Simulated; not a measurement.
# What KTaSe3 (model cell, started as cubic perovskite with Ta in the octahedra) distorts into, part 2 of 3

Which phase does KTaSe3 (model cell, started as cubic perovskite with Ta in the octahedra) fall into along its unstable mode, and how much energy does it gain?

DFT LDA, scalar-relativistic, plane waves, PAW.

So far, highest frequency on the path or at a solved wavevector (cm⁻¹): step 2 (phonons on a q mesh) 304. Also lowest frequency on the path (cm⁻¹): step 2 -50.9.

The structure was built from a prototype and need not be the compound's stable phase.

### Step 5. Energy along the mode, all amplitudes (two of the runs are shown above)

An imaginary frequency means negative curvature, so the energy should fall and then rise again as anharmonic terms take over.

Numbers from this step:

```yaml
depth_at_the_lowest_point_sampled: 10.65 meV/atom
largest_atomic_shift_at_that_point: 0.32 Å
```

The energy from the parent by largest atomic shift:

```
largest atomic shift (Å)  energy from the parent (meV/atom)
                   0.000                                  0
                   0.040                             -0.215
                   0.080                             -0.853
                   0.140                              -2.56
                   0.220                              -5.93
                   0.320                              -10.7
                   0.450                             -10.00
                   0.600                               20.0
```

Displacement at unit largest shift by atom:

```
atom   x (Å)   y (Å)   z (Å)   size
  K1   0.000   0.000   0.000  0.000
  K2   0.000   0.000   0.000  0.000
 Ta3   0.000   0.000   0.000  0.000
 Ta4   0.000   0.000   0.000  0.000
 Se5  -0.707  -0.707   0.000  1.000
 Se6   0.707   0.707   0.000  1.000
 Se7  -0.707   0.000  -0.707  1.000
 Se8   0.707   0.000   0.707  1.000
 Se9   0.000  -0.707   0.707  1.000
Se10   0.000   0.707  -0.707  1.000
```

The lowest of the steps tried is at 0.32 Å, 10.7 meV/atom below the parent; the bottom of the well need not coincide with a step.

### Step 6. Relaxing from the distorted cell

Starting from the lowest point found, all atoms and the cell are let go, so that strain and other modes of the same symmetry can join in.

input.yaml reads:

```yaml
crystal:
  lattice:
    - [4.9979636076, 4.9979636076, 0.0]
    - [4.9979636076, 0.0, 4.9979636076]
    - [4.9979636076, 0.0, -4.9979636076]
  atoms:
    - { symbol: K, position: [0.0, 0.0, 1.0] }
    - { symbol: K, position: [0.0, 0.5, 0.5] }
    - { symbol: Ta, position: [0.5, 0.25, 0.75] }
    - { symbol: Ta, position: [0.5, 0.75, 0.25] }
    - { symbol: Se, position: [0.4547267272, 0.5, 0.5] }
    - { symbol: Se, position: [0.5452732728, 0.0, 0.0] }
    - { symbol: Se, position: [0.0, 0.4547267272, 0.0] }
    - { symbol: Se, position: [0.0, 0.0452732728, 0.5] }
    - { symbol: Se, position: [0.4547267272, 0.5452732728, 0.0] }
    - { symbol: Se, position: [0.5452732728, -0.0452732728, 0.5] }
kpoints:
  mp_grid: { grid: [6, 6, 6] }
hamiltonian:
  xc: lda
scf:
  occupations: { method: methfessel_paxton, width: 0.15 }
output:
  forces: true
  stress: true
  eigenvalues: true
  write_density: true
  write_potential: true
  elf: true
  volumetric_format: npy
relax:
  adjacent_minimum: "off"
  f_tol: 0.002
  max_steps: 120
  cell: { stress_tol: 0.03 }
```

Launch:

```bash
> dft run input.yaml --threads 8 --pin off --max-ram 14336MiB --backend cpu --events-out ev --progress --plain --runs-dir out
```

Numbers of over 12 decimals in the logs are rounded to 6 here.

Log:

```text
[...]
Crystal: 10 atoms, lattice volume = 249.695 Å³
Basis set: ecut = 420 eV, 4909 PW (Γ)
Bands: 84, of which v1, the nominal top of the filled ones, is band 70 counted from 1 (69 counted from 0)
Symmetry: 12 space group operations
[...]
k-points: 32 of 216
[...]
SCF iter   1: F=—  HF=-54665.189847 eV  |F-HF|=—  |Δ(HF+E_count)|=         —  Δρ=5.51e-3  dr2=7.73e-2  ethr=1.77e-3  ⟨swp⟩=6.1  Hψ=9562  notcnv=0  defer=2
[...]
SCF iter   7: F=-54665.178847 eV  HF=-54665.178847 eV  |F-HF|=5.68e-10  |Δ(HF+E_count)|=   1.31e-8  S|Δr|=    0.00e0  Δρ=7.94e-7  dr2=1.53e-9  ethr=1.26e-11  ⟨swp⟩=5.0  Hψ=14738  notcnv=0
SCF 1 converged in 7 iterations: F = -54665.178847 eV  dr2 = 1.53e-9
[...]
relax step   1: F+E_penalty+E_count = -54665.17884660 eV  Δ(F+E_penalty+E_count) = +0.000e0 eV  max|allowed force component| = 4.343e-2 eV/Å  Δτ_max = 0.0000 Å  P = -0.993 GPa  Ω = 249.695 Å³  (7 SCF iters, dr2 threshold 1.00e-7 eV, accepted)
Crystal: 10 atoms, lattice volume = 244.398 Å³
Basis set: ecut = 420 eV, 4789 PW (Γ)
[...]
SCF iter   5: F=-54665.209914 eV  HF=-54665.209914 eV  |F-HF|=1.46e-9  |Δ(HF+E_count)|=   2.21e-6  S|Δr|=    0.00e0  Δρ=9.03e-6  dr2=1.04e-7  ethr=7.14e-10  ⟨swp⟩=11.8  Hψ=25917  notcnv=0
SCF 2 converged in 5 iterations: F = -54665.209914 eV  dr2 = 1.04e-7
relax step   2: F+E_penalty+E_count = -54665.20991388 eV  Δ(F+E_penalty+E_count) = -3.107e-2 eV  max|allowed force component| = 6.133e-2 eV/Å  Δτ_max = 0.0311 Å  P = +0.433 GPa  Ω = 244.398 Å³  energy of the carried Pulay correction = +8.354e-4 eV  (5 SCF iters, dr2 threshold 1.00e-6 eV, accepted)
Crystal: 10 atoms, lattice volume = 243.570 Å³
Basis set: ecut = 420 eV, 4783 PW (Γ)
[...]
SCF iter   6: F=-54665.229955 eV  HF=-54665.229956 eV  |F-HF|=1.63e-7  |Δ(HF+E_count)|=   4.73e-7  S|Δr|=    0.00e0  Δρ=6.48e-6  dr2=8.70e-8  ethr=4.00e-10  ⟨swp⟩=11.3  Hψ=25157  notcnv=0
SCF 3 converged in 6 iterations: F = -54665.229955 eV  dr2 = 8.70e-8
relax step   3: F+E_penalty+E_count = -54665.22995535 eV  Δ(F+E_penalty+E_count) = -2.004e-2 eV  max|allowed force component| = 2.803e-2 eV/Å  Δτ_max = 0.0537 Å  P = +0.288 GPa  Ω = 243.570 Å³  energy of the carried Pulay correction = +9.677e-4 eV  (6 SCF iters, dr2 threshold 5.60e-7 eV, accepted)
[...]
relax step   4: F+E_penalty+E_count = -54665.23244340 eV  Δ(F+E_penalty+E_count) = -2.488e-3 eV  max|allowed force component| = 1.639e-2 eV/Å  Δτ_max = 0.0391 Å  P = -0.034 GPa  Ω = 243.540 Å³  energy of the carried Pulay correction = +9.724e-4 eV  (6 SCF iters, dr2 threshold 2.20e-7 eV, accepted)
[...]
relax step   5: F+E_penalty+E_count = -54665.23329458 eV  Δ(F+E_penalty+E_count) = -8.512e-4 eV  max|allowed force component| = 8.761e-4 eV/Å  Δτ_max = 0.0126 Å  P = +0.022 GPa  Ω = 243.694 Å³  energy of the carried Pulay correction = +9.478e-4 eV  (6 SCF iters, dr2 threshold 1.68e-8 eV, accepted)
[...]
SCF iter   6: F=-54665.232391 eV  HF=-54665.232391 eV  |F-HF|=1.46e-11  |Δ(HF+E_count)|=  5.82e-11  S|Δr|=    0.00e0  Δρ=4.28e-8  dr2=2.03e-12  ethr=1.00e-12  ⟨swp⟩=6.9  Hψ=12772  notcnv=0
SCF 6 converged in 6 iterations: F = -54665.232391 eV  dr2 = 2.03e-12
relax step   6: F+E_penalty+E_count = -54665.23239099 eV  Δ(F+E_penalty+E_count) = +9.036e-4 eV  max|allowed force component| = 9.065e-4 eV/Å  Δτ_max = 0.0000 Å  P = +0.020 GPa  Ω = 243.694 Å³  stress off target by 2.27e-2 GPa  SCF on the basis re-selected at this cell (its energy is not comparable with the rows above)  (6 SCF iters)
basis re-selected at this cell: Δ(F+E_penalty+E_count) = +9.036e-4 eV, ΔP = -0.001 GPa vs the last step (what re-selecting the basis moved, of the pressure what is left beyond the Pulay correction that the steps carried, after the strain that the cell walked since its last selection, with what the two solves' SCF thresholds leave and, on support functions, any second-order correction that the steps lacked; it is no m [...]
SCF converged after 6 iterations
[...]
Free energy (F): -54665.232391 eV
[...]
Internal energy: -54665.237909 eV  (E = F + TS)
E sigma→0 (E₀):  -54665.233770 eV
Entropy (-TS):   0.005518 eV (0.552 meV/atom)
Fermi energy:    8.489446 eV
[...]
--- Forces (eV/Å), atoms counted from 1 ---
  atom   1  K      0.00000000    -0.00000000    -0.00000000
  atom   2  K      0.00000000     0.00000000     0.00000000
  atom   3  Ta     0.00000000    -0.00000000    -0.00000000
  atom   4  Ta     0.00000000    -0.00000000    -0.00000000
  atom   5  Se     0.00090647     0.00090647     0.00000000
  atom   6  Se    -0.00090647    -0.00090647    -0.00000000
  atom   7  Se     0.00090647    -0.00000000     0.00090647
  atom   8  Se    -0.00090647     0.00000000    -0.00090647
  atom   9  Se     0.00000000     0.00090647    -0.00090647
  atom  10  Se    -0.00000000    -0.00090647     0.00090647
  max |Σ_I F_I| component: 3.25e-18 eV/Å
--- Stress (GPa, compression-positive) ---
        0.020325       0.002372       0.002372
        0.002372       0.020325      -0.002372
        0.002372      -0.002372       0.020325
  P = ⅓ Tr σ = 0.0203 GPa (0.203 kbar)
--- Band table (eV; the first three rows and the last of 32) ---
  k-point 0: bands = [... 66 lower, 7.9262, 8.2652, 8.2652, 8.4477, 8.5488, 8.5514, 8.5514, 10.1827, ... 10 higher]
  k-point 1: bands = [... 66 lower, 7.7499, 7.9921, 8.3667, 8.3667, 8.8797, 8.8797, 8.9254, 10.4026, ... 10 higher]
  k-point 2: bands = [... 66 lower, 7.5245, 7.9447, 8.0442, 8.0442, 9.2379, 9.4906, 9.4906, 10.2040, ... 10 higher]
  k-point 31: bands = [... 66 lower, 7.4827, 7.4827, 8.0104, 8.0104, 9.6376, 9.6376, 10.0203, 10.0203, ... 10 higher]
--- Relaxed structure (5 steps of the walk, 5 accepted, 1 SCFs on fresh bases) ---
  F+E_penalty+E_count = -54665.23239099 eV   max|allowed force component| = 9.065e-4 eV/Å   (the final SCF, on the basis selected at the relaxed cell)
  cell:  # Å, volume = 243.6942 Å³
    - [5.002334, 5.002334, 0.0]
    - [5.002334, 0.0, 5.002334]
    - [4.913669, 0.088665, -4.913669]
  atoms:
    - { symbol: K, position: [3.469446951953614e-18, 0.0, 1.0] }
    - { symbol: K, position: [2.0057740190981832e-18, 0.5, 0.500000] }
    - { symbol: Ta, position: [0.500000, 0.250000, 0.75] }
    - { symbol: Ta, position: [0.500000, 0.750000, 0.250000] }
    - { symbol: Se, position: [0.438963, 0.500000, 0.500000] }
    - { symbol: Se, position: [0.561037, -7.09300188829918e-19, 7.353686841655774e-19] }
    - { symbol: Se, position: [8.673617379884035e-19, 0.438963, 0.0] }
    - { symbol: Se, position: [8.673617379884035e-19, 0.061037, 0.500000] }
    - { symbol: Se, position: [0.438963, 0.561037, -5.551115123125783e-17] }
    - { symbol: Se, position: [0.561037, -0.061037, 0.500000] }
```

The job ended after 65 s (8 threads of Intel Xeon Platinum 8375C at 2.90GHz (Ice Lake), shared host; peak memory 1.5 GiB).

Step by step:

```
step  energy less that of the first step (eV)  largest force component (eV/Å)  pressure (GPa)  volume (Å³)
   1                                   0.0000                          0.0434           -0.99       249.69
   2                                  -0.0311                          0.0613            0.43       244.40
   3                                  -0.0511                          0.0280            0.29       243.57
   4                                  -0.0536                          0.0164           -0.03       243.54
   5                                  -0.0544                          0.0009            0.02       243.69
  6*                                  -0.0535                          0.0009            0.02       243.69
```

Relaxation steps marked * repeat the geometry before them on a plane-wave basis chosen anew for their cell, so energy and pressure can jump there.

The run keeps the 12 symmetry operations that it works with, so distortions that break them were not tested.

```
conventional cell, symmetrised  before   after  change
                         a (Å)   7.068   7.074  +0.1 %
                         b (Å)   7.068   7.074  +0.1 %
                         c (Å)  17.313  16.868  -2.6 %
              volume (Å³/atom)   24.97   24.37  -2.4 %
```

The atoms that moved most (Å, as changes of fractional coordinates times the final cell):

```
atom      dx      dy      dz  length
 Se6   0.079   0.079   0.000   0.112
Se10   0.000   0.079  -0.079   0.112
 Se9   0.000  -0.079   0.079   0.112
 Se8   0.079   0.000   0.079   0.112
 Se7  -0.079   0.000  -0.079   0.112
 Se5  -0.079  -0.079   0.000   0.112
```

The relaxed structure:

```cif
data_structure
_symmetry_space_group_name_H-M 'P 1'
_symmetry_Int_Tables_number 1
_cell_length_a 7.0744
_cell_length_b 7.0744
_cell_length_c 6.9495
_cell_angle_alpha 90.000
_cell_angle_beta 59.404
_cell_angle_gamma 60.000
_cell_volume 243.69
loop_
_atom_site_label
_atom_site_type_symbol
_atom_site_fract_x
_atom_site_fract_y
_atom_site_fract_z
_atom_site_occupancy
K1 K 0.00000 0.00000 0.00000 1
K2 K 0.00000 0.50000 0.50000 1
Ta3 Ta 0.50000 0.25000 0.75000 1
Ta4 Ta 0.50000 0.75000 0.25000 1
Se5 Se 0.43896 0.50000 0.50000 1
Se6 Se 0.56104 0.00000 0.00000 1
Se7 Se 0.00000 0.43896 0.00000 1
Se8 Se 0.00000 0.06104 0.50000 1
Se9 Se 0.43896 0.56104 0.00000 1
Se10 Se 0.56104 0.93896 0.50000 1
```

This step gave:

```
pressure        : 0.02033 GPa
volume per atom : 24.37 Å³
```

Electrostatic potential energy in the ac plane of the conventional cell at fractional y = 0.000, with atoms of K and Ta and Se within 0.2 Å of it. With pseudopotentials it is smooth inside the atoms' cores, unlike the true potential.

Ten even steps from '_' (-39 eV) to '@' (13 eV), each cell a mean:
```
__..==%%@@@@@@@@@@@@@@@@@@@@%%%%%%**::__
####%%@@@@@@@@@@@@@@@@@@##++++++##%%%%##
@@@@@@@@@@@@@@@@@@@@@@@@%%**++**##@@@@@@
@@@@@@@@@@@@@@@@@@@@@@@@@@@@@@@@@@@@@@@@
####%%@@@@@@@@%%####%%@@@@@@@@@@@@@@%%##
__..**%%@@@@**++####++**@@@@@@@@@@##--__
..--**@@@@@@##++****++##@@@@@@@@@@%%==..
%%%%@@@@@@@@@@@@%%%%%%@@@@@@@@@@@@@@@@%%
@@@@@@@@@@@@@@@@@@@@@@@@@@%%%%%%@@@@@@@@
@@@@@@@@@@@@@@@@@@@@@@@@##++++++##@@@@@@
++**%%@@@@@@@@@@@@@@@@@@%%**++++##%%##++
____==##@@@@@@@@@@@@@@@@@@@@@@@@%%**..__
__..==##%%%%%%@@@@@@@@@@@@@@@@@@%%**::__
####%%##++++++**%%@@@@@@@@@@@@@@@@@@%%##
@@@@@@%%**++++##@@@@@@@@@@@@@@@@@@@@@@@@
@@@@@@@@@@@@@@@@@@@@@@@@@@@@@@@@@@@@@@@@
####%%@@@@@@@@@@@@%%######%%@@@@@@@@%%##
__..**%%@@@@@@@@%%++**##**++%%@@@@##--__
..--**@@@@@@@@@@%%**********%%@@@@%%==..
%%%%@@@@@@@@@@@@@@@@%%%%%%@@@@@@@@@@@@%%
@@@@@@@@@@%%%%@@@@@@@@@@@@@@@@@@@@@@@@@@
@@@@@@%%**++++**%%@@@@@@@@@@@@@@@@@@@@@@
++**##%%**++++##@@@@@@@@@@@@@@@@@@%%##++
____==##%%@@@@@@@@@@@@@@@@@@@@@@%%**..__
```
Columns run along a (7.1 Å; values clipped at the 3rd and 97th percentile), rows up along c (16.9 Å), edges of the conventional cell, whose origin can differ from the input's. Atoms in or near the plane, at fractional coordinates: K at (0.00, 0.75), K at (0.00, 0.25), Ta at (0.00, 0.50), Ta at (0.00, 0.00), Se at (0.44, 0.75), Se at (0.56, 0.25).

Valence density in the ac plane of the conventional cell at fractional y = 0.000, with atoms of K and Ta and Se within 0.2 Å of it. It is the smooth field of the valence electrons, not physical close to the nuclei.

Ten steps, logarithmic in the rise over the least value, from '_' (0 e/Å³) to '@' (22 e/Å³), each cell a mean:
```
**++--....______________....::::..::==**
::........____________..::--==--::::..::
______________________..::------::..____
__________________________......________
--::..______..::----::..____________..::
**++--..__..--**@@@@**::..________::==**
++++--..__..::++%%%%++::..________..==++
....________....::::....______________..
________________________..........______
______________________..::--==--::....__
--::......____________..::------::::::--
****==....________________........::++**
**++--::::::....________________..::==**
::....::--====::..____________........::
____..::::----::..______________________
________........________________________
--::..__________....::--::..________..::
**++--..________::==%%@@%%==::____::==**
++++--__________..--##%%##--..____..==++
....______________..::::....__________..
________........________________________
____..::--====::..______________________
--::::::------::..____________......::--
****==::......__________________..::++**
```
Columns run along a (7.1 Å), rows up along c (16.9 Å), edges of the conventional cell, whose origin can differ from the input's. Atoms in or near the plane, at fractional coordinates: K at (0.00, 0.75), K at (0.00, 0.25), Ta at (0.00, 0.50), Ta at (0.00, 0.00), Se at (0.44, 0.75), Se at (0.56, 0.25).

ELF in the ac plane of the conventional cell at fractional y = 0.000, with atoms of K and Ta and Se within 0.2 Å of it. It is the smooth field of the valence electrons, not physical close to the nuclei.

Ten even steps from '_' (0.02) to '@' (0.85), each cell a mean:
```
**##==::::::..______..==**####**==--****
::::--==++++==..____--##@@@@@@@@%%**--::
....::======--..____::**%%@@@@@@%%##==..
________......::----::::--++####++--____
##++::____--**%%%%%%%%**--....____..==**
%%@@%%::::##@@%%====##%%##--____..##@@@@
@@@@##::..##@@%%****%%%%**--____..**@@@@
==--..____::++**####**==::..::::..__::==
______................--++##%%%%##==..__
..::--==++++--..____--##@@@@@@@@%%##==..
----::==++==--..____--##@@@@@@%%%%++----
==##++::::::....______--++****++----##**
**##==--**######++::______..::--::::****
::::==##%%%%@@@@%%**..__..--==++++--::::
..::++%%@@@@@@@@##==..__..::======--::..
____..==**##**==::::::--::........______
##++--____....::==##%%%%%%##++..__..==**
%%@@@@==____..++%%%%**==**@@%%==..**@@@@
@@@@%%--____..++%%%%##++##@@%%==..++@@@@
==--..__..::....--**##%%##**--..____::==
____--**%%%%##**==::................____
..::**%%@@@@@@@@%%++..__..::==++++==::..
----==**%%%%@@@@%%++..____::==++==--::--
==##++::==++**++==..______..::::::--##++
```
Columns run along a (7.1 Å), rows up along c (16.9 Å), edges of the conventional cell, whose origin can differ from the input's. Atoms in or near the plane, at fractional coordinates: K at (0.00, 0.75), K at (0.00, 0.25), Ta at (0.00, 0.50), Ta at (0.00, 0.00), Se at (0.44, 0.75), Se at (0.56, 0.25).

The distorted start has space group R-3c; the relaxation ends in R-3c.

[end of part 2 of 3]

[Logs are printed without paths, hosts, clocks, repeated set-up lines and the standing remarks that a program may print on its own settings, such as how far it seeks lower states.]

[Hosts, paths, dates, database ids (printed as entryN), source tags and the programs' standing remarks are cut or masked in the printed files.]
